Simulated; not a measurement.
Computed results, one entry a study.

## Simulated STM of Zr(0001)-c(4x2)-Si, hcp site

The cell holds 17 atoms: 16 Zr and 1 Si. Cell: a = 6.460 Å, b = 5.595 Å, c = 26.961 Å, α = 90.0°, β = 90.0°, γ = 90.0°. Vacuum lies along c.

- method: plane-wave DFT, PBEsol, built-in PAW; Tersoff-Hamann images (and 1 further level or step)
- program: unnamed code
- settings of one run: cutoff 420 eV, 10×12×1 k-mesh, Fermi-Dirac occupations, smearing width 0.05 eV, surface Zr(0001)-c(4x2)-Si, hcp site, biases (-0.1, -0.5, -1, 0.1, 0.5, 1) V, heights (3, 4.5) Å
- cost: 4 runs, 25 min in all on 4 threads of Arm Neoverse N1, shared host (the runs of this entry)
- notes: The program’s warnings: k point list ram cut and xc potential rough in thin density. Windows of 0.1 eV or less hold few states of the mesh, so their images are sensitive to sampling. The in-plane cell was held at the value typed in, not relaxed. Spin-orbit coupling is left out.
- work function: 4.82 eV
- filled states, sample bias -0.1 V, setpoint the mean density at 3 Å: corrugation 1.6 Å, highest over Si
- filled states, sample bias -0.1 V, setpoint the mean density at 4.5 Å: corrugation 1.1 Å, highest over Si
- filled states, sample bias -0.5 V, setpoint the mean density at 3 Å: corrugation 1.8 Å, highest over Si
- filled states, sample bias -0.5 V, setpoint the mean density at 4.5 Å: corrugation 1.3 Å, highest over Si
- filled states, sample bias -1 V, setpoint the mean density at 3 Å: corrugation 1.6 Å, highest over Si
- filled states, sample bias -1 V, setpoint the mean density at 4.5 Å: corrugation 1.2 Å, highest over Si
- empty states, sample bias +0.1 V, setpoint the mean density at 3 Å: corrugation 1.6 Å, highest over Si
- empty states, sample bias +0.1 V, setpoint the mean density at 4.5 Å: corrugation 1.1 Å, highest over Si
- empty states, sample bias +0.5 V, setpoint the mean density at 3 Å: corrugation 1.4 Å, highest over Si
- empty states, sample bias +0.5 V, setpoint the mean density at 4.5 Å: corrugation 1.1 Å, highest over Si
- empty states, sample bias +1 V, setpoint the mean density at 3 Å: corrugation 1.2 Å, highest over Si
- empty states, sample bias +1 V, setpoint the mean density at 4.5 Å: corrugation 0.88 Å, highest over Si

The bright spots lie over Si in the filled states and over Si in the empty states, with corrugations from 0.88 to 1.8 Å. Between 3 and 5 Å the density falls as exp(−2κz) with κ from 1.17 to 1.26 Å⁻¹, so the current drops by a factor of 10 to 12 per ångström.

[Hosts, paths, dates, database ids (printed as entryN), source tags and the programs' standing remarks are cut or masked in the printed files.]
